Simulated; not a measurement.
## GaSb monolayer: modes against uniaxial strain along the armchair direction, normal to a, with the width clamped

Wanted: the shifts of the zone-centre modes of GaSb monolayer with strain.

Program: an electronic-structure code. Level of theory: DFT LDA, scalar-relativistic, plane waves, PAW; PAW set soft_1. Results are calculated unless marked as measured.

**1. The starting structure**

The cell holds 2 atoms: 1 Ga and 1 Sb. Cell: a = 4.400 Å, b = 4.400 Å, c = 25.200 Å, α = 90.0°, β = 90.0°, γ = 120.0°. Vacuum lies along c. The height across the vacuum is the one that the program set for its solve, not the one typed.

**2. Relaxation**

Harmonic phonons are second derivatives at a point where the forces vanish, and they are wanted at zero stress, so atoms and cell are relaxed first. The program lengthens the typed cell of 20.0 Å along the normal to 25.2 Å, as its cut-off of the electrostatics needs, and moves no atom.

input.yaml reads:

```yaml
crystal:
  lattice:
    - [4.4, 0.0, 0.0]
    - [-2.2, 3.81051, 0.0]
    - [0.0, 0.0, 20.0]
  atoms:
    - { symbol: Ga, position: [0.333333, 0.666667, 0.5175] }
    - { symbol: Sb, position: [0.666667, 0.333333, 0.4825] }
  periodic: [true, true, false]
kpoints:
  mp_grid: { grid: [9, 9, 1] }
hamiltonian:
  xc: lda
  pseudopotentials: { kind: paw, paw: { folder: soft_1 }, xc_functional: pbe }
scf:
  occupations: { method: gaussian, width: 0.02 }
output:
  forces: true
  stress: true
  eigenvalues: true
relax:
  adjacent_minimum: "off"
  f_tol: 0.005
  max_steps: 80
  cell: { stress_2d_tol: 0.02 }
```

Started as:

```bash
$ dft run input.yaml --threads 4 --pin off --max-ram 16384MiB --backend cpu --events-out ev --progress --plain --runs-dir out
```

Numbers of over 12 decimals in the logs are rounded to 6 here.

Log:

```text
Warning: crystal.periodic: the lattice vector that does not repeat stood 0.000° off the slab's normal, 20.000 Å along it as the deck builds it. The run solves the slab on a vector along the normal, 25.200 Å long, with every atom where it was (on the deck's vector they left 19.30 Å outside them, and the widest stretch free of ions among them is 0.70 Å). A fractional position that the run reports is one of the run's ce [...]
Warning: the atoms were moved onto the symmetric positions of the space group found under crystal.symmetry.tolerance 1.0e-5 (fractional; no operation is sought that the atoms, as they stand in a round, miss by more than twice it, and no atom is moved by as much as it), and the run uses the moved positions. Before a round's move an operation carried an atom to 4.40e-6 Å from where it should land, the largest such dist [...]
crystal.periodic: the lattice vector that does not repeat stood 0.000° off the slab's normal, 20.000 Å along it as the deck builds it. The run solves the slab on a vector along the normal, 25.200 Å long, with every atom where it was (on the deck's vector they left 19.30 Å outside them, and the widest stretch free of ions among them is 0.70 Å). A fractional position that the run reports is one of the run's cell, which [...]
Engine: dft, aarch64-unknown-linux-gnu
Pseudopotentials: kind: paw
Pseudopotential: Ga, paw, valence charge 13, recommended cutoff 420 eV (normal), soft_1/Ga.paw
Pseudopotential: Sb, paw, valence charge 15, recommended cutoff 420 eV (normal), soft_1/Sb.paw
Functional definition: SPW92
  exchange = slater_x
  correlation = pw_c
Crystal: 2 atoms, lattice volume = 422.509 Å³
Basis set: ecut = 420 eV, 8347 PW (Γ)
Bands: 18, of which v1, the nominal top of the filled ones, is band 14 counted from 1 (13 counted from 0)
Symmetry: 6 space group operations
Space group: P3m1 (ITA 156), of the structure as read, at distance tolerance 7.5e-5 Å
k-points: 12 of 81 (time reversal used)
Non-local potential: Ga, projectors of the file, l = 0: 2, l = 1: 2, l = 2: 3, l = 3: 1
Non-local potential: Sb, projectors of the file, l = 0: 2, l = 1: 2, l = 2: 2, l = 3: 1
PAW form: soft (Blöchl's): semilocal exchange-correlation on the pseudo side does not see the compensation charge
PAW frozen core: Ga, regenerated for the run's functional, and the local potential with it (the file was generated under x = pbe(κ = 0.804, μ = 0.219515), c = pbe(β = 0.066725))
PAW frozen core: Sb, regenerated for the run's functional, and the local potential with it (the file was generated under x = pbe(κ = 0.804, μ = 0.219515), c = pbe(β = 0.066725))
PAW one-centre angular grid: Ga, 590 points (default); XC on 64 Gauss nodes
PAW one-centre angular grid: Sb, 590 points (default); XC on 64 Gauss nodes
Initial density: superposition of atomic densities (neutral atoms: chi_scale 0, normalization atom)
Initial wavefunctions: pseudopotential atomic-orbital guess
Functional: x = slater, c = lda
iter 1 solved again at ethr=2.13e-3 eV; its pass at ethr=3.10e-3 eV (dr2=5.95e-1 eV) is discarded
SCF iter   1: F=—  HF=-10042.196468 eV  |F-HF|=—  |Δ(HF+E_count)|=         —  Δρ=9.69e-3  dr2=5.94e-1  ethr=2.13e-3  ⟨swp⟩=1.5  Hψ=1843  notcnv=0
preconditioner: auto → Resta (q_TF=auto, 1.736 Å⁻¹)  ε∞=1.3  [insulator: Δε(μ)=0.608 eV  Ē_g=13.612 eV  σ=0.020 eV  W_gap=1.00  n_scr=42 (ndim 8)  ℏωp=7.7 eV  f_vac=0.784  D(μ)=0.00/eV (n_scr^D=0)  ε∞_Penn≈1.3  vacuum switching on, ρ_ref=1.3e-2 e/Å³]
SCF iter   2: F=—  HF=-10042.060437 eV  |F-HF|=—  |Δ(HF+E_count)|=   1.36e-1  Δρ=4.95e-3  dr2=2.15e-1  ethr=2.12e-3  ⟨swp⟩=5.7  Hψ=498  notcnv=0  defer=1
SCF iter   3: F=—  HF=-10042.048531 eV  |F-HF|=—  |Δ(HF+E_count)|=   1.19e-2  Δρ=3.01e-3  dr2=1.78e-1  ethr=7.68e-4  ⟨swp⟩=5.3  Hψ=627  notcnv=0
SCF iter   4: F=—  HF=-10042.016684 eV  |F-HF|=—  |Δ(HF+E_count)|=   3.18e-2  Δρ=6.97e-4  dr2=1.33e-3  ethr=6.36e-4  ⟨swp⟩=3.9  Hψ=407  notcnv=0
SCF iter   5: F=—  HF=-10042.016462 eV  |F-HF|=—  |Δ(HF+E_count)|=   2.23e-4  Δρ=3.87e-4  dr2=2.63e-4  ethr=4.74e-6  ⟨swp⟩=4.2  Hψ=624  notcnv=0
SCF iter   6: F=—  HF=-10042.016433 eV  |F-HF|=—  |Δ(HF+E_count)|=   2.83e-5  Δρ=5.69e-5  dr2=8.29e-6  ethr=9.38e-7  ⟨swp⟩=2.2  Hψ=338  notcnv=0
SCF iter   7: F=—  HF=-10042.016461 eV  |F-HF|=—  |Δ(HF+E_count)|=   2.75e-5  Δρ=1.22e-5  dr2=6.00e-7  ethr=2.96e-8  ⟨swp⟩=3.0  Hψ=434  notcnv=0
SCF iter   8: F=-10042.016461 eV  HF=-10042.016461 eV  |F-HF|=9.91e-9  |Δ(HF+E_count)|=   1.51e-7  Δρ=3.14e-6  dr2=2.70e-8  ethr=3.57e-10  ⟨swp⟩=11.2  Hψ=1366  notcnv=0
SCF 1 converged in 8 iterations: F = -10042.016461 eV  dr2 = 2.70e-8
  greatest PAW one-centre occupation: 0.996 electrons in one spin orbital (limit 2), on the Sb atom at site 1 (counted from 0), in its partial waves of l = 2
relax step   1: F+E_penalty+E_count = -10042.01646086 eV  Δ(F+E_penalty+E_count) = +0.000e0 eV  max|allowed force component| = 2.850e-1 eV/Å  Δτ_max = 0.0000 Å  P = -1.779 N/m  Ω = 422.509 Å³  fix = [c, alpha, beta]  reactions: c +0.000 N/m  (8 SCF iters, dr2 threshold 1.00e-7 eV, accepted)
Crystal: 2 atoms, lattice volume = 407.250 Å³
Basis set: ecut = 420 eV, 7963 PW (Γ)
Initial density: handed on by an earlier stage of this run
Initial wavefunctions: those handed on with the density
iter 1 solved again at ethr=1.97e-5 eV; its pass at ethr=3.10e-3 eV (dr2=5.51e-3 eV) is discarded
SCF iter   1: F=—  HF=-10042.073090 eV  |F-HF|=—  |Δ(HF+E_count)|=         —  Δρ=1.59e-3  dr2=5.28e-3  ethr=1.97e-5  ⟨swp⟩=4.0  Hψ=1863  notcnv=0
preconditioner: auto → Resta (q_TF=auto, 1.746 Å⁻¹)  ε∞=1.3  [insulator: Δε(μ)=0.618 eV  Ē_g=13.978 eV  σ=0.020 eV  W_gap=1.00  n_scr=32 (ndim 8)  ℏωp=7.8 eV  f_vac=0.800  D(μ)=0.00/eV (n_scr^D=0)  ε∞_Penn≈1.3  vacuum switching on, ρ_ref=1.4e-2 e/Å³]
SCF iter   2: F=—  HF=-10042.072220 eV  |F-HF|=—  |Δ(HF+E_count)|=   8.69e-4  Δρ=7.42e-4  dr2=1.36e-3  ethr=1.89e-5  ⟨swp⟩=3.8  Hψ=378  notcnv=0  defer=1
SCF iter   3: F=—  HF=-10042.072342 eV  |F-HF|=—  |Δ(HF+E_count)|=   1.21e-4  Δρ=3.05e-4  dr2=1.44e-3  ethr=4.87e-6  ⟨swp⟩=4.3  Hψ=532  notcnv=0
SCF iter   4: F=—  HF=-10042.072105 eV  |F-HF|=—  |Δ(HF+E_count)|=   2.36e-4  Δρ=7.18e-5  dr2=4.56e-5  ethr=4.87e-6  ⟨swp⟩=3.9  Hψ=403  notcnv=0
SCF iter   5: F=—  HF=-10042.072131 eV  |F-HF|=—  |Δ(HF+E_count)|=   2.58e-5  Δρ=3.21e-5  dr2=1.94e-6  ethr=1.63e-7  ⟨swp⟩=2.9  Hψ=399  notcnv=0
SCF iter   6: F=—  HF=-10042.072132 eV  |F-HF|=—  |Δ(HF+E_count)|=   6.29e-7  Δρ=7.25e-6  dr2=1.19e-7  ethr=7.14e-10  ⟨swp⟩=8.5  Hψ=1456  notcnv=0
SCF iter   7: F=-10042.072132 eV  HF=-10042.072132 eV  |F-HF|=3.20e-9  |Δ(HF+E_count)|=   2.24e-8  Δρ=2.66e-6  dr2=1.24e-8  ethr=4.26e-10  ⟨swp⟩=5.0  Hψ=835  notcnv=0
SCF 2 converged in 7 iterations: F = -10042.072132 eV  dr2 = 1.24e-8
relax step   2: F+E_penalty+E_count = -10042.07213165 eV  Δ(F+E_penalty+E_count) = -5.567e-2 eV  max|allowed force component| = 1.088e-1 eV/Å  Δτ_max = 0.0608 Å  P = -0.558 N/m  Ω = 407.250 Å³  energy of the carried Pulay correction = +2.266e-4 eV  fix = [c, alpha, beta]  reactions: c +0.000 N/m  (7 SCF iters, dr2 threshold 2.00e-7 eV, accepted)
Crystal: 2 atoms, lattice volume = 398.939 Å³
Basis set: ecut = 420 eV, 7759 PW (Γ)
iter 1 solved again at ethr=8.32e-6 eV; its pass at ethr=3.10e-3 eV (dr2=2.33e-3 eV) is discarded
SCF iter   1: F=—  HF=-10042.083181 eV  |F-HF|=—  |Δ(HF+E_count)|=         —  Δρ=6.85e-4  dr2=2.38e-3  ethr=8.32e-6  ⟨swp⟩=3.8  Hψ=1786  notcnv=0
preconditioner: auto → Resta (q_TF=auto, 1.752 Å⁻¹)  ε∞=1.3  [insulator: Δε(μ)=0.893 eV  Ē_g=14.051 eV  σ=0.020 eV  W_gap=1.00  n_scr=32 (ndim 8)  ℏωp=7.9 eV  f_vac=0.798  D(μ)=0.00/eV (n_scr^D=0)  ε∞_Penn≈1.3  vacuum switching on, ρ_ref=1.4e-2 e/Å³]
SCF iter   2: F=—  HF=-10042.082275 eV  |F-HF|=—  |Δ(HF+E_count)|=   9.06e-4  Δρ=3.08e-4  dr2=3.05e-4  ethr=8.32e-6  ⟨swp⟩=2.1  Hψ=310  notcnv=0
SCF iter   3: F=—  HF=-10042.082188 eV  |F-HF|=—  |Δ(HF+E_count)|=   8.72e-5  Δρ=8.29e-5  dr2=9.67e-5  ethr=1.09e-6  ⟨swp⟩=3.2  Hψ=423  notcnv=0
SCF iter   4: F=—  HF=-10042.082203 eV  |F-HF|=—  |Δ(HF+E_count)|=   1.51e-5  Δρ=3.96e-5  dr2=1.55e-5  ethr=3.45e-7  ⟨swp⟩=3.0  Hψ=347  notcnv=0
SCF iter   5: F=—  HF=-10042.082201 eV  |F-HF|=—  |Δ(HF+E_count)|=   1.90e-6  Δρ=1.23e-5  dr2=5.94e-7  ethr=5.52e-8  ⟨swp⟩=3.2  Hψ=375  notcnv=0
SCF iter   6: F=-10042.082201 eV  HF=-10042.082201 eV  |F-HF|=4.89e-9  |Δ(HF+E_count)|=   5.24e-8  Δρ=4.36e-6  dr2=7.25e-8  ethr=7.14e-10  ⟨swp⟩=10.6  Hψ=1322  notcnv=0
SCF 3 converged in 6 iterations: F = -10042.082201 eV  dr2 = 7.25e-8
relax step   3: F+E_penalty+E_count = -10042.08220136 eV  Δ(F+E_penalty+E_count) = -1.007e-2 eV  max|allowed force component| = 5.985e-2 eV/Å  Δτ_max = 0.0232 Å  P = -0.021 N/m  Ω = 398.939 Å³  energy of the carried Pulay correction = +3.536e-4 eV  fix = [c, alpha, beta]  reactions: c -0.000 N/m  (6 SCF iters, dr2 threshold 2.00e-7 eV, accepted)
[...]
relax step   4: F+E_penalty+E_count = -10042.08308632 eV  Δ(F+E_penalty+E_count) = -8.850e-4 eV  max|allowed force component| = 5.408e-3 eV/Å  Δτ_max = 0.0149 Å  P = -0.005 N/m  Ω = 397.639 Å³  energy of the carried Pulay correction = +3.736e-4 eV  fix = [c, alpha, beta]  reactions: c -0.000 N/m  (5 SCF iters, dr2 threshold 2.00e-7 eV, accepted)
[...]
relax step   5: F+E_penalty+E_count = -10042.08308920 eV  Δ(F+E_penalty+E_count) = -2.883e-6 eV  max|allowed force component| = 2.594e-3 eV/Å  Δτ_max = 0.0016 Å  P = -0.000 N/m  Ω = 397.708 Å³  energy of the carried Pulay correction = +3.726e-4 eV  fix = [c, alpha, beta]  reactions: c -0.000 N/m  (6 SCF iters, dr2 threshold 1.83e-9 eV, accepted)
Initial wavefunctions: pseudopotential atomic-orbital guess (no wavefunctions were taken with the density)
iter 1 solved again at ethr=5.86e-7 eV; its pass at ethr=3.10e-3 eV (dr2=1.64e-4 eV) is discarded
SCF iter   1: F=—  HF=-10042.082786 eV  |F-HF|=—  |Δ(HF+E_count)|=         —  Δρ=2.21e-5  dr2=6.87e-7  ethr=5.86e-7  ⟨swp⟩=5.3  Hψ=2420  notcnv=0
preconditioner: auto → Resta (q_TF=auto, 1.753 Å⁻¹)  ε∞=1.3  [insulator: Δε(μ)=1.016 eV  Ē_g=13.998 eV  σ=0.020 eV  W_gap=1.00  n_scr=32 (ndim 8)  ℏωp=7.9 eV  f_vac=0.798  D(μ)=0.00/eV (n_scr^D=0)  ε∞_Penn≈1.3  vacuum switching on, ρ_ref=1.4e-2 e/Å³]
SCF iter   2: F=—  HF=-10042.082737 eV  |F-HF|=—  |Δ(HF+E_count)|=   4.89e-5  Δρ=1.48e-5  dr2=3.99e-7  ethr=2.45e-9  ⟨swp⟩=3.6  Hψ=521  notcnv=0
SCF iter   3: F=—  HF=-10042.082737 eV  |F-HF|=—  |Δ(HF+E_count)|=   2.33e-8  Δρ=3.99e-6  dr2=3.02e-7  ethr=1.42e-9  ⟨swp⟩=3.0  Hψ=461  notcnv=0
SCF iter   4: F=—  HF=-10042.082737 eV  |F-HF|=—  |Δ(HF+E_count)|=   6.10e-8  Δρ=1.57e-6  dr2=6.53e-8  ethr=1.08e-9  ⟨swp⟩=3.2  Hψ=386  notcnv=0
SCF iter   5: F=—  HF=-10042.082737 eV  |F-HF|=—  |Δ(HF+E_count)|=   1.31e-8  Δρ=4.28e-7  dr2=3.48e-10  ethr=2.33e-10  ⟨swp⟩=3.2  Hψ=333  notcnv=0
SCF iter   6: F=—  HF=-10042.082737 eV  |F-HF|=—  |Δ(HF+E_count)|=  1.64e-10  Δρ=1.47e-7  dr2=3.98e-11  ethr=1.24e-12  ⟨swp⟩=3.2  Hψ=431  notcnv=0
SCF iter   7: F=-10042.082737 eV  HF=-10042.082737 eV  |F-HF|=1.46e-11  |Δ(HF+E_count)|=  2.18e-11  Δρ=3.70e-8  dr2=2.30e-12  ethr=1.00e-12  ⟨swp⟩=9.5  Hψ=1500  notcnv=0
SCF 6 converged in 7 iterations: F = -10042.082737 eV  dr2 = 2.30e-12
relax step   6: F+E_penalty+E_count = -10042.08273675 eV  Δ(F+E_penalty+E_count) = +3.525e-4 eV  max|allowed force component| = 2.568e-3 eV/Å  Δτ_max = 0.0000 Å  P = -0.001 N/m  Ω = 397.708 Å³  fix = [c, alpha, beta]  reactions: c -0.000 N/m  stress off target by 1.30e-3 N/m on what of the cell is left free  SCF on the basis re-selected at this cell (its energy is not comparable with the rows above)  (7 SCF iters)
basis re-selected at this cell: Δ(F+E_penalty+E_count) = +3.525e-4 eV, ΔP = -0.001 N/m vs the last step (what re-selecting the basis moved, of the pressure what is left beyond the Pulay correction that the steps carried, after the strain that the cell walked since its last selection, with what the two solves' SCF thresholds leave and, on support functions, any second-order correction that the steps lacked; it is no m [...]
SCF converged after 7 iterations
Free energy (F): -10042.082737 eV
Harris-Foulkes:  -10042.082737 eV  (|F-HF|=1.46e-11)
Internal energy: -10042.082737 eV  (E = F + TS)
E sigma→0 (E₀):  -10042.082737 eV
Fermi energy:    -4.655932 eV
--- Per-component energies (eV) ---
  E_band       = -603.350737
  E_kinetic    = 276.106212
  E_local      = -28381.323422  (includes V_loc(G=0)·N_el)
  E_nonlocal   = 301.200434
  E_hartree    = 14056.384428
  E_xc         = -160.488480
  E_vxc        = -146.147747  (∫ρ·V_xc dr)
  E_paw        = -6308.698762  (= ΣΔE_a)
  E_vpaw       = -765.954962  (= ΣTr[D̂ρ^β])
  E_aug_tail   = -0.000082  (compensation charges beyond the density's cutoff)
  E_ewald      = 10172.449643
  E_core_change = 2.287292  (= ΣΔE_core)
  E_smearing   = -0.000000  (= −TS)
  E_closure    = -0.000000  (closes the sum)
  Σ components = -10042.082737   (vs F -10042.082737, Δ=0.00e0)
--- Forces (eV/Å), atoms counted from 1 ---
  atom   1  Ga    -0.00000000     0.00000000     0.00252642
  atom   2  Sb     0.00000000     0.00000000    -0.00260874
  max |Σ_I F_I| component: 8.23e-5 eV/Å
--- 2D stress c σ (N/m, compression-positive) ---
       -0.001304      -0.000000      -0.000000
       -0.000000      -0.001304      -0.000000
       -0.000000      -0.000000      -0.000000
  P = ½ c Tr σ = -0.0013 N/m
--- Band table (eV; the first three rows and the last of 12) ---
  k-point 0: bands = [... 10 lower, -15.4295, -7.6988, -5.1640, -5.1640, -4.1481, -2.1134, -0.8444, -0.8444]
  k-point 1: bands = [... 10 lower, -15.3127, -7.7939, -6.2654, -5.4093, -3.1082, -2.0415 (-2.0415°), -0.9429, -0.3849]
  k-point 2: bands = [... 10 lower, -14.9723, -8.6977, -6.6810, -5.9020, -2.8811, -2.0286, -0.3621, 0.2606]
  k-point 11: bands = [... 10 lower, -13.5192, -11.2677, -8.2097, -5.1724, -3.8655, -0.4203, 0.9778, 1.4927]
  ° read free of the cell's end (the report's vacuum.weakly_bound_levels)
--- Relaxed structure (5 steps of the walk, 5 accepted, 1 SCFs on fresh bases) ---
  F+E_penalty+E_count = -10042.08273675 eV   max|allowed force component| = 2.568e-3 eV/Å   (the final SCF, on the basis selected at the relaxed cell)
  cell:  # Å, volume = 397.7083 Å³
    - [4.268907, 0, 0]
    - [-2.134454, 3.696982, 0]
    - [0, 0, 25.2]
  atoms:
    - { symbol: Ga, position: [0.333333, 0.666667, 0.409750] }
    - { symbol: Sb, position: [0.666667, 0.333333, 0.383901] }
```

Run time: 19 s. Hardware: 4 threads of Arm Neoverse V1, shared host; peak memory 0.63 GiB.

The steps of the relaxation:

```csv
step,energy less that of the first step (eV),largest force component (eV/Å),volume (Å³)
1,0.0000,0.2850,422.51
2,-0.0557,0.1088,407.25
3,-0.0657,0.0598,398.94
4,-0.0666,0.0054,397.64
5,-0.0666,0.0026,397.71
6*,-0.0663,0.0026,397.71
```

Relaxation steps marked * repeat the geometry before them on a plane-wave basis chosen anew for their cell, so energy and pressure can jump there.

Forces are held to the 6 operations that the run works with; a distortion that breaks them can't arise in this run.

```csv
cell as run,before,after,change
a (Å),4.400,4.269,-3.0 %
b (Å),4.400,4.269,-3.0 %
```

The atoms that moved most (Å, along periodic axes as changes of fractional coordinates times the final cell, across vacuum about the mean position):

```csv
atom,dx,dy,dz,length
Ga1,0.000,0.000,-0.024,0.024
Sb2,0.000,0.000,0.024,0.024
```

Final coordinates:

```cif
data_structure
_symmetry_space_group_name_H-M 'P 1'
_symmetry_Int_Tables_number 1
_cell_length_a 4.2689
_cell_length_b 4.2689
_cell_length_c 25.2000
_cell_angle_alpha 90.000
_cell_angle_beta 90.000
_cell_angle_gamma 120.000
_cell_volume 397.71
loop_
_atom_site_label
_atom_site_type_symbol
_atom_site_fract_x
_atom_site_fract_y
_atom_site_fract_z
_atom_site_occupancy
Ga1 Ga 0.33333 0.66667 0.40975 1
Sb2 Sb 0.66667 0.33333 0.38390 1
```

This step gave:

```
gap on the k-mesh : 1.016 eV
area per atom     : 7.891 Å²
```

The relaxation ends with a largest force component of 0.0026 eV/Å.

[end of part 1 of 3]

[Logs are printed without paths, hosts, clocks, repeated set-up lines and the standing remarks that a program may print on its own settings, such as how far it seeks lower states.]

[Hosts, paths, dates, database ids (printed as entryN), source tags and the programs' standing remarks are cut or masked in the printed files.]
